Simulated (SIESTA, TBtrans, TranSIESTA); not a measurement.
## Mo chain with an N atom bridging one bond (relaxed at zero bias, lead layers held): electron transport

Wanted: T(E) and the current-voltage curve of Mo chain with an N atom bridging one bond (relaxed at zero bias, lead layers held). The current runs along the third cell vector; the first and last atoms are layers of the leads.

Program: SIESTA 5.4.2, TranSIESTA 5.4.2 and TBtrans 5.4.2. Level of theory: LDA, numerical atomic orbitals (DZP), PseudoDojo norm-conserving files converted to PSML; Green functions with half-infinite leads, in the first sound run; inputs show where later runs differ. Results are calculated unless marked as measured.

This is a report of a sequence of runs, with most program output left out.

## Step 1: Set-up

The cell holds 13 atoms: 12 Mo and 1 N. Cell: a = 9.000 Å, b = 9.000 Å, c = 27.200 Å, α = 90.0°, β = 90.0°, γ = 90.0°. Regions: left electrode layer, 4 atoms (4 Mo); scattering region, 5 atoms (4 Mo and 1 N); right electrode layer, 4 atoms (4 Mo). Vacuum lies along a and b. The structure's axis is c.

## Step 2: Relaxing the channel

The cell was put together by a script, and a conductance hangs on how the channel binds, so the channel relaxes first, in a cell of fixed length. The input lists the atoms that are held; the electrode layers are among them, since they must match the electrode run.

Input file RELAX.fdf:

```
SystemLabel RELAX
NumberOfAtoms 13
NumberOfSpecies 2
%block ChemicalSpeciesLabel
  1 42 Mo
  2 7 N
%endblock ChemicalSpeciesLabel
LatticeConstant 1.0 Ang
%block LatticeVectors
  9.000000 0.000000 0.000000
  0.000000 9.000000 0.000000
  0.000000 0.000000 27.200000
%endblock LatticeVectors
AtomicCoordinatesFormat Ang
%block AtomicCoordinatesAndAtomicSpecies
  4.500000 4.500000 1.125000 1
  4.500000 4.500000 3.375000 1
  4.500000 4.500000 5.625000 1
  4.500000 4.500000 7.875000 1
  4.500000 4.500000 10.125000 1
  4.500000 4.500000 12.375000 1
  5.687067 4.500000 13.600000 2
  4.500000 4.500000 14.825000 1
  4.500000 4.500000 17.075000 1
  4.500000 4.500000 19.325000 1
  4.500000 4.500000 21.575000 1
  4.500000 4.500000 23.825000 1
  4.500000 4.500000 26.075000 1
%endblock AtomicCoordinatesAndAtomicSpecies
XC.Functional LDA
XC.Authors PW92
PAO.BasisSize DZP
PAO.EnergyShift 0.01 Ry
PAO.SplitNorm 0.15
Mesh.Cutoff 300 Ry
ElectronicTemperature 800 K
Spin non-polarized
MaxSCFIterations 100
SCF.MustConverge false
SCF.DM.Tolerance 0.0002
SCF.H.Tolerance 0.002 eV
SCF.Mixer.Method Pulay
SCF.Mixer.Weight 0.1
SCF.Mixer.History 10
WriteMullikenPop 1
%block kgrid.MonkhorstPack
  1 0 0 0.0
  0 1 0 0.0
  0 0 4 0.0
%endblock kgrid.MonkhorstPack
MD.TypeOfRun Broyden
MD.Steps 40
MD.MaxForceTol 0.05 eV/Ang
MD.MaxDispl 0.15 Ang
Geometry.Must.Converge false
WriteForces true
WriteMDXmol true
%block Geometry.Constraints
  atom [1 -- 4]
  atom [10 -- 13]
%endblock Geometry.Constraints
```

Started as:

```console
$ OMP_NUM_THREADS=1 mpirun -n 4 siesta RELAX.fdf > relax.out
```

Elapsed: 7.1 min, on 4 MPI ranks of Arm Neoverse V1, shared host; peak memory 1.1 GiB.

Relaxation path (22 of 30):

| step | energy less that of the first step (eV) |
| --- | --- |
| 1 | 0.0000 |
| 2 | -0.8020 |
| 5 | -0.4161 |
| 6 | 0.9371 |
| 8 | 5.8972 |
| 10 | 0.1092 |
| 11 | -0.7121 |
| 13 | -0.7178 |
| 15 | -1.1071 |
| 16 | -1.1173 |
| 18 | -1.0267 |
| 20 | -0.9529 |
| 22 | -1.1037 |
| 23 | -1.1272 |
| 25 | -1.0523 |
| 27 | -1.1502 |
| 28 | -1.1615 |
| 30 | -1.1635 |
| 32 | -1.1715 |
| 33 | -1.1688 |
| 36 | -1.1661 |
| 37 | -1.1713 |

The atoms that moved most (Å):

| atom | dx | dy | dz | length |
| --- | --- | --- | --- | --- |
| N7 | 0.383 | 0.000 | 0.000 | 0.383 |
| Mo5 | -0.245 | 0.000 | -0.229 | 0.335 |
| Mo9 | -0.245 | 0.000 | 0.228 | 0.334 |
| Mo6 | -0.001 | 0.000 | 0.166 | 0.166 |
| Mo8 | -0.001 | 0.000 | -0.162 | 0.162 |

Final coordinates:

```xyz
13
Lattice="9.0000 0.0000 0.0000 0.0000 9.0000 0.0000 0.0000 0.0000 27.2000" Properties=species:S:1:pos:R:3
Mo    4.5000    4.5000    1.1250
Mo    4.5000    4.5000    3.3750
Mo    4.5000    4.5000    5.6250
Mo    4.5000    4.5000    7.8750
Mo    4.2550    4.5000    9.8962
Mo    4.4990    4.5000   12.5407
N     6.0697    4.5000   13.6002
Mo    4.4991    4.5000   14.6629
Mo    4.2554    4.5000   17.3031
Mo    4.5000    4.5000   19.3250
Mo    4.5000    4.5000   21.5750
Mo    4.5000    4.5000   23.8250
Mo    4.5000    4.5000   26.0750
```

This step gave:

| Property | Result |
| --- | --- |
| free energy | -23182.0277 eV |
| Fermi energy | -3.992 eV |
| orbitals | 241 |
| largest force component on a free atom | 0.04163 eV/Å |
| geometry steps | 38 |

The path lists 30 of the run's 38 geometries, picked evenly, with step numbers rebuilt afterwards that can be off by one. From the first geometry to the last the energy changes by -1.17 eV.

## Step 3: The electrode

This step: LDA, numerical atomic orbitals (DZP), PseudoDojo norm-conserving files converted to PSML; periodic bulk run (SIESTA 5.4.2).

System of this step: principal layer of the lead. The cell holds 4 atoms: 4 Mo. Cell: a = 9.000 Å, b = 9.000 Å, c = 9.000 Å, α = 90.0°, β = 90.0°, γ = 90.0°. Vacuum lies along a and b. The structure's axis is c.

First the electrode alone: a periodic run of one principal layer, saved for the self-energies. Its Fermi level is the reference for all that follows.

Input file ELEC.fdf:

```
SystemLabel ELEC
NumberOfAtoms 4
NumberOfSpecies 2
%block ChemicalSpeciesLabel
  1 42 Mo
  2 7 N
%endblock ChemicalSpeciesLabel
LatticeConstant 1.0 Ang
%block LatticeVectors
  9.000000 0.000000 0.000000
  0.000000 9.000000 0.000000
  0.000000 0.000000 9.000000
%endblock LatticeVectors
AtomicCoordinatesFormat Ang
%block AtomicCoordinatesAndAtomicSpecies
  4.500000 4.500000 1.125000 1
  4.500000 4.500000 3.375000 1
  4.500000 4.500000 5.625000 1
  4.500000 4.500000 7.875000 1
%endblock AtomicCoordinatesAndAtomicSpecies
XC.Functional LDA
XC.Authors PW92
PAO.BasisSize DZP
PAO.EnergyShift 0.01 Ry
PAO.SplitNorm 0.15
Mesh.Cutoff 300 Ry
ElectronicTemperature 300 K
Spin non-polarized
MaxSCFIterations 200
SCF.MustConverge true
SCF.DM.Tolerance 0.0001
SCF.H.Tolerance 0.001 eV
SCF.Mixer.Method Pulay
SCF.Mixer.Weight 0.1
SCF.Mixer.History 10
WriteMullikenPop 1
%block kgrid.MonkhorstPack
  1 0 0 0.0
  0 1 0 0.0
  0 0 34 0.0
%endblock kgrid.MonkhorstPack
Diag.ParallelOverK true
TS.HS.Save true
TS.DE.Save true
```

Started as:

```console
$ OMP_NUM_THREADS=1 mpirun -n 4 siesta ELEC.fdf > main.lead.out
```

The job ended after 3.4 s (4 MPI ranks; peak memory 0.78 GiB).

Numbers from this step:

```
free energy                                    : -7633.0186 eV
Fermi energy                                   : -4.029 eV
orbitals                                       : 76
largest coupling past the next principal layer : 0 eV
```

SIESTA lists orbital radii in bohr. The longest on the lead's atoms, 7.67 bohr, is 4.06 Å, so two such orbitals overlap up to 8.12 Å; the nearest atoms of layers two apart are 11.25 Å apart. The projectors of the pseudopotentials let the Hamiltonian reach a little farther than the overlap.

A principal layer may touch only the next one. The stored Hamiltonian has no element past the next layer.

## Step 4: Self-consistent junction, 0 V, case first run

This step: LDA, numerical atomic orbitals (DZP), PseudoDojo norm-conserving files converted to PSML; open system by non-equilibrium Green functions (TranSIESTA 5.4.2).

System of this step: Mo chain with an N atom bridging one bond as built, then relaxed. The cell holds 13 atoms: 12 Mo and 1 N. Its edges and angles: a = 9.000 Å, b = 9.000 Å, c = 27.200 Å, α = 90.0°, β = 90.0°, γ = 90.0°. Regions: left electrode layer, 4 atoms (4 Mo); scattering region, 5 atoms (4 Mo and 1 N); right electrode layer, 4 atoms (4 Mo). Vacuum lies along a and b. The structure's axis is c.

The scattering region is made self-consistent with the leads attached; the density comes from a contour in the complex plane, and the charge is free to flow in or out.

Input file DEV.fdf:

```
SystemLabel DEV
NumberOfAtoms 13
NumberOfSpecies 2
%block ChemicalSpeciesLabel
  1 42 Mo
  2 7 N
%endblock ChemicalSpeciesLabel
LatticeConstant 1.0 Ang
%block LatticeVectors
  9.000000 0.000000 0.000000
  0.000000 9.000000 0.000000
  0.000000 0.000000 27.200000
%endblock LatticeVectors
AtomicCoordinatesFormat Ang
%block AtomicCoordinatesAndAtomicSpecies
  4.500000 4.500000 1.125000 1
  4.500000 4.500000 3.375000 1
  4.500000 4.500000 5.625000 1
  4.500000 4.500000 7.875000 1
  4.254955 4.500002 9.896245 1
  4.499049 4.499999 12.540724 1
  6.069697 4.500001 13.600246 2
  4.499148 4.500001 14.662863 1
  4.255381 4.500001 17.303120 1
  4.500000 4.500000 19.325000 1
  4.500000 4.500000 21.575000 1
  4.500000 4.500000 23.825000 1
  4.500000 4.500000 26.075000 1
%endblock AtomicCoordinatesAndAtomicSpecies
XC.Functional LDA
XC.Authors PW92
PAO.BasisSize DZP
PAO.EnergyShift 0.01 Ry
PAO.SplitNorm 0.15
Mesh.Cutoff 300 Ry
ElectronicTemperature 300 K
Spin non-polarized
MaxSCFIterations 200
SCF.MustConverge true
SCF.DM.Tolerance 0.002
SCF.H.Tolerance 0.03 eV
TS.SCF.DM.Tolerance 0.0001
TS.SCF.H.Tolerance 2.205e-04 Ry
SCF.Mixer.Method Pulay
SCF.Mixer.Weight 0.1
SCF.Mixer.History 10
WriteMullikenPop 1
%block kgrid.MonkhorstPack
  1 0 0 0.0
  0 1 0 0.0
  0 0 6 0.0
%endblock kgrid.MonkhorstPack
%block TS.Elecs
  Left
  Right
%endblock TS.Elecs
%block TS.Elec.Left
  HS ELEC.TSHS
  DM-init bulk
  chemical-potential Left
  semi-inf-direction -A3
  electrode-position 1
  bulk true
  Eta 0.0001 eV
  Out-of-core true
  tbt.Out-of-core false
%endblock TS.Elec.Left
%block TS.Elec.Right
  HS ELEC.TSHS
  DM-init bulk
  chemical-potential Right
  semi-inf-direction +A3
  electrode-position end -1
  bulk true
  Eta 0.0001 eV
  Out-of-core true
  tbt.Out-of-core false
%endblock TS.Elec.Right
%block TS.ChemPots
  Left
  Right
%endblock TS.ChemPots
%block TS.ChemPot.Left
  mu V/2
  contour.eq
    begin
      C-Left
      T-Left
    end
%endblock TS.ChemPot.Left
%block TS.Contour.C-Left
  part circle
  from -80.0 eV + V/2 to -10 kT + V/2
  points 40
  method g-legendre
%endblock TS.Contour.C-Left
%block TS.Contour.T-Left
  part tail
  from prev to inf
  points 10
  method g-fermi
%endblock TS.Contour.T-Left
%block TS.ChemPot.Right
  mu -V/2
  contour.eq
    begin
      C-Right
      T-Right
    end
%endblock TS.ChemPot.Right
%block TS.Contour.C-Right
  part circle
  from -80.0 eV - V/2 to -10 kT - V/2
  points 40
  method g-legendre
%endblock TS.Contour.C-Right
%block TS.Contour.T-Right
  part tail
  from prev to inf
  points 10
  method g-fermi
%endblock TS.Contour.T-Right
TS.Elecs.Neglect.Principal true
TS.Contours.Eq.Pole 2.5 eV
%block TS.Contours.nEq
  neq
%endblock TS.Contours.nEq
%block TS.Contour.nEq.neq
  part line
  from -|V|/2 - 5 kT to |V|/2 + 5 kT
  delta 0.02 eV
  method mid-rule
%endblock TS.Contour.nEq.neq
SaveElectrostaticPotential true
DM.UseSaveDM true
SolutionMethod transiesta
TS.Voltage 0 eV
TS.SCF.dQ.Converge false
TS.Contours.nEq.Eta 0.005 eV
```

Started as:

```console
$ OMP_NUM_THREADS=1 mpirun -n 4 siesta DEV.fdf > main.scf0.out
```

Run time: 23 s. Hardware: 4 MPI ranks; peak memory 1.1 GiB.

Numbers from this step:

```
orbitals                         : 241
excess charge of the open region : 0.046 e
```

The open region is not held to a fixed charge; it ends 0.046 electron over neutrality, which can shift levels.

## Step 5: Transmission at zero bias, case first run

This step: LDA, numerical atomic orbitals (DZP), PseudoDojo norm-conserving files converted to PSML; open system by non-equilibrium Green functions (TBtrans 5.4.2).

T(E) comes from the Green function of the saved Hamiltonian with both leads attached, energy by energy.

Input file TBT.fdf:

```
TS.Voltage 0 eV
%block TBT.k
  1 0 0 0.0
  0 1 0 0.0
  0 0 1 0.0
%endblock TBT.k
%block TBT.Contour.line
  from -2.0125 eV to 2.0125 eV
  delta 0.025 eV
  method mid-rule
%endblock TBT.Contour.line
TBT.T.Bulk true
TBT.DOS.Gf true
TBT.T.Eig 3
TBT.Elecs.Eta 0.0001 eV
TBT.DOS.A true
TBT.Current.Orb true
%include DEV.fdf
```

Started as:

```console
$ OMP_NUM_THREADS=1 mpirun -n 4 tbtrans TBT.fdf > main.tbt0.out
```

Run time: 2.9 s. Hardware: 4 MPI ranks; peak memory 0.18 GiB.

This step gave:

| Item | Value |
| --- | --- |
| transmission at the Fermi level | 1.462 |
| open channels of the lead | 5.997 |
| conductance | 1.499 G₀ |
| thermopower | -17.52 μV/K |

One spin. Table of transmission by energy, zero at the Fermi level:

energy (eV), transmission and a bar:
```
   -2.000       0.74 ######
   -1.800       0.41 ###
   -1.600       0.15 
   -1.400       1.20 ###########
   -1.200       1.12 ##########
   -1.050       1.47 ##############
   -1.000       1.26 ############
   -0.800       2.80 #############################
   -0.600       1.12 ##########
   -0.400       1.08 ##########
   -0.200       1.15 ###########
    0.000       1.46 ##############
    0.150       2.24 #######################
    0.200       2.02 ####################
    0.400       1.89 ###################
    0.600       2.58 ##########################
    0.725       2.93 ##############################
    0.800       2.83 #############################
    1.000       2.27 #######################
    1.200       1.66 ################
    1.400       2.32 #######################
    1.600       1.22 ############
    1.800       0.88 ########
    2.000       0.75 ######
```

Mulliken DOS an atom, one spin over height of the atomic layer and energy from the Fermi level.

Ten even steps from '_' (0.02 states/eV) to '@' (2.22 states/eV), each cell a mean:
```
::..__..::
::..__..::
--..__..--
%%..__..%%
**::__::**
++==..==++
++@@::@@++
==%%..%%==
====__====
==++__++==
==##__##==
==::__::==
==..__..==
++..__..++
**..__..**
@@::__::@@
::##::##::
::==__==::
--##__##--
--::__::--
..______..
..______..
```
Columns: height of the atomic layer (Å) from 9.90 to 17.3 (not evenly spaced); rows upwards: energy from the Fermi level (eV) from -2 to 2.

One spin. The open channels of the lead by energy, zero at the Fermi level:

| energy (eV) | open channels of the lead |
| --- | --- |
| -2.000 | 3.00 |
| -1.900 | 3.00 |
| -1.800 | 3.00 |
| -1.700 | 3.00 |
| -1.600 | 3.00 |
| -1.500 | 4.00 |
| -1.400 | 4.00 |
| -1.300 | 4.00 |
| -1.200 | 4.00 |
| -1.100 | 4.00 |
| -1.000 | 4.00 |
| -0.900 | 4.00 |
| -0.800 | 4.00 |
| -0.700 | 5.99 |
| -0.600 | 6.00 |
| -0.500 | 6.00 |
| -0.400 | 6.00 |
| -0.300 | 6.00 |
| -0.200 | 6.00 |
| -0.100 | 6.00 |
| 0.000 | 6.00 |
| 0.100 | 6.00 |
| 0.200 | 6.00 |
| 0.300 | 6.00 |
| 0.400 | 6.00 |
| 0.500 | 6.00 |
| 0.600 | 6.00 |
| 0.700 | 6.00 |
| 0.800 | 6.00 |
| 0.900 | 6.00 |
| 1.000 | 6.00 |
| 1.100 | 6.00 |
| 1.200 | 6.00 |
| 1.300 | 5.99 |
| 1.400 | 4.00 |
| 1.500 | 4.00 |
| 1.600 | 4.00 |
| 1.700 | 4.00 |
| 1.800 | 4.00 |
| 1.900 | 4.00 |
| 2.000 | 4.00 |

The density of states, device has structure finer than the step of the table below, so its rows give means over 0.1 eV, whole bins alone (the curve runs from -2 to 2 eV). Peaks (eV: height): -1.40: 6.03, -1.07: 9.12, -0.80: 13.4, 0.15: 6.49, 0.78: 7.41, 1.38: 9.88.

One spin; device region. Density of states, device against energy, zero at the Fermi level; means over each step:

energy (eV), density of states, device (states/eV) and a bar from the least value:
```
     -1.9        1.2 
     -1.8        1.1 
     -1.7        1.1 
     -1.6        1.9 ####
     -1.5        3.7 #############
     -1.4        5.6 ######################
     -1.3        3.7 #############
     -1.2        3.1 ##########
     -1.1        6.6 ###########################
     -1.0        4.3 ################
     -0.9        2.2 #####
     -0.8        7.1 #############################
     -0.7        4.2 ###############
     -0.6        3.3 ###########
     -0.5        3.0 #########
     -0.4        2.8 ########
     -0.3        2.8 ########
     -0.2        2.8 ########
     -0.1        3.1 #########
      0.0        3.7 #############
      0.1        5.6 ######################
      0.2        5.5 #####################
      0.3        4.2 ###############
      0.4        4.1 ##############
      0.5        4.6 #################
      0.6        5.6 ######################
      0.7        6.9 ############################
      0.8        7.3 ##############################
      0.9        6.3 #########################
      1.0        5.0 ###################
      1.1        4.4 ################
      1.2        4.1 ###############
      1.3        4.4 ################
      1.4        6.2 ########################
      1.5        3.0 #########
      1.6        2.2 #####
      1.7        2.0 ####
      1.8        1.9 ####
      1.9        1.8 ####
```

The eigenchannel transmission by energy, zero at the Fermi level:

| energy (eV) | channel 1 | channel 2 | channel 3 |
| --- | --- | --- | --- |
| -2.000 | 0.464 | 0.262 | 0.0179 |
| -1.900 | 0.369 | 0.176 | 0.0189 |
| -1.800 | 0.260 | 0.133 | 0.0203 |
| -1.700 | 0.129 | 0.109 | 0.0230 |
| -1.600 | 0.0948 | 0.0382 | 0.0122 |
| -1.500 | 0.375 | 0.241 | 0.0861 |
| -1.400 | 0.789 | 0.304 | 0.0812 |
| -1.300 | 0.995 | 0.0873 | 0.0793 |
| -1.200 | 1.000 | 0.0802 | 0.0398 |
| -1.100 | 0.978 | 0.181 | 0.0846 |
| -1.000 | 0.842 | 0.285 | 0.0953 |
| -0.900 | 0.870 | 0.127 | 0.120 |
| -0.800 | 1.000 | 0.932 | 0.803 |
| -0.700 | 0.838 | 0.178 | 0.156 |
| -0.600 | 0.820 | 0.132 | 0.117 |
| -0.500 | 0.806 | 0.129 | 0.104 |
| -0.400 | 0.797 | 0.135 | 0.104 |
| -0.300 | 0.793 | 0.150 | 0.112 |
| -0.200 | 0.795 | 0.178 | 0.125 |
| -0.100 | 0.803 | 0.234 | 0.145 |
| 0.000 | 0.816 | 0.379 | 0.173 |
| 0.100 | 0.843 | 0.833 | 0.212 |
| 0.200 | 0.854 | 0.685 | 0.267 |
| 0.300 | 0.876 | 0.343 | 0.245 |
| 0.400 | 0.896 | 0.448 | 0.276 |
| 0.500 | 0.907 | 0.586 | 0.359 |
| 0.600 | 0.884 | 0.740 | 0.438 |
| 0.700 | 0.855 | 0.737 | 0.724 |
| 0.800 | 0.952 | 0.884 | 0.431 |
| 0.900 | 0.997 | 0.857 | 0.368 |
| 1.000 | 0.924 | 0.799 | 0.393 |
| 1.100 | 0.806 | 0.719 | 0.348 |
| 1.200 | 0.683 | 0.624 | 0.288 |
| 1.300 | 0.540 | 0.516 | 0.212 |
| 1.400 | 1.000 | 0.992 | 0.296 |
| 1.500 | 0.793 | 0.465 | 0.365 |
| 1.600 | 0.645 | 0.310 | 0.262 |
| 1.700 | 0.574 | 0.255 | 0.177 |
| 1.800 | 0.541 | 0.208 | 0.129 |
| 1.900 | 0.532 | 0.170 | 0.0973 |
| 2.000 | 0.540 | 0.139 | 0.0696 |

The conductance is 1.50 G0. The largest eigenchannels at the Fermi level pass 0.82, 0.38 and 0.17; of T(E_F) = 1.46, 0.094 runs in channels that were not listed. By hand: With G0 = 2e²/h = 77.48 µS, G = 1.50 × 77.48 µS = 116 µS, a resistance of 8.61 kΩ. Mott's formula S = −(π²k²T/3e) d ln T/dE has the factor 7.33 µV/K × eV at 300 K; T(−0.05 eV) = 1.332 and T(+0.05 eV) = 1.683 give a slope of 2.34 per eV and S ≈ -17.2 µV/K, against -17.5 from the full integral.

## Step 6: Self-consistent junction under bias, case first run, bias 0.25 V

This step: LDA, numerical atomic orbitals (DZP), PseudoDojo norm-conserving files converted to PSML; open system by non-equilibrium Green functions (TranSIESTA 5.4.2).

The lower lead's level is set to +0.125 eV and the upper one's to -0.125 eV. The run starts from the density of the voltage before, since a large jump in bias often fails to converge.

Edit DEV.fdf of step 4 so:

```diff
@@ -37,3 +37,3 @@
 Spin non-polarized
-MaxSCFIterations 200
+MaxSCFIterations 120
 SCF.MustConverge true
@@ -42,6 +42,6 @@
 TS.SCF.DM.Tolerance 0.0001
-TS.SCF.H.Tolerance 2.205e-04 Ry
+TS.SCF.H.Tolerance 3.675e-04 Ry
 SCF.Mixer.Method Pulay
 SCF.Mixer.Weight 0.1
-SCF.Mixer.History 10
+SCF.Mixer.History 4
 WriteMullikenPop 1
@@ -136,3 +136,3 @@
 SolutionMethod transiesta
-TS.Voltage 0 eV
+TS.Voltage 0.25 eV
 TS.SCF.dQ.Converge false
```

Started as:

```console
$ OMP_NUM_THREADS=1 mpirun -n 4 siesta DEV.fdf > main.scf0.25.out
```

The job ended after 14 s (4 MPI ranks; peak memory 1.1 GiB).

Numbers from this step:

- excess charge of the open region: 0.0464 e

Electrostatic, mean over the points within 1.5 Å of the atoms' projections. Table of potential energy less that at 0 V, bias 0.25 V by z:

| z (Å) | potential energy less that at 0 V, bias 0.25 V (eV) |
| --- | --- |
| 0 | 0.125 |
| 1 | 0.121 |
| 2 | 0.117 |
| 3 | 0.113 |
| 4 | 0.110 |
| 5 | 0.107 |
| 6 | 0.105 |
| 7 | 0.107 |
| 8 | 0.118 |
| 9 | 0.0975 |
| 10 | 0.112 |
| 11 | 0.0639 |
| 12 | 0.0481 |
| 13 | 0.0306 |
| 14 | 0.0313 |
| 15 | 0.0152 |
| 16 | -0.0523 |
| 17 | -0.106 |
| 18 | -0.101 |
| 19 | -0.117 |
| 20 | -0.111 |
| 21 | -0.107 |
| 22 | -0.107 |
| 23 | -0.110 |
| 24 | -0.113 |
| 25 | -0.117 |
| 26 | -0.121 |
| 27 | -0.125 |

The open region is not held to a fixed charge; it ends 0.046 electron over neutrality, which can shift levels.

(Part 1 of 3 ends here.)

[Logs are printed without paths, hosts, clocks, repeated set-up lines and the standing remarks that a program may print on its own settings, such as how far it seeks lower states.]

[Hosts, paths, dates, database ids (printed as entryN), source tags and the programs' standing remarks are cut or masked in the printed files.]
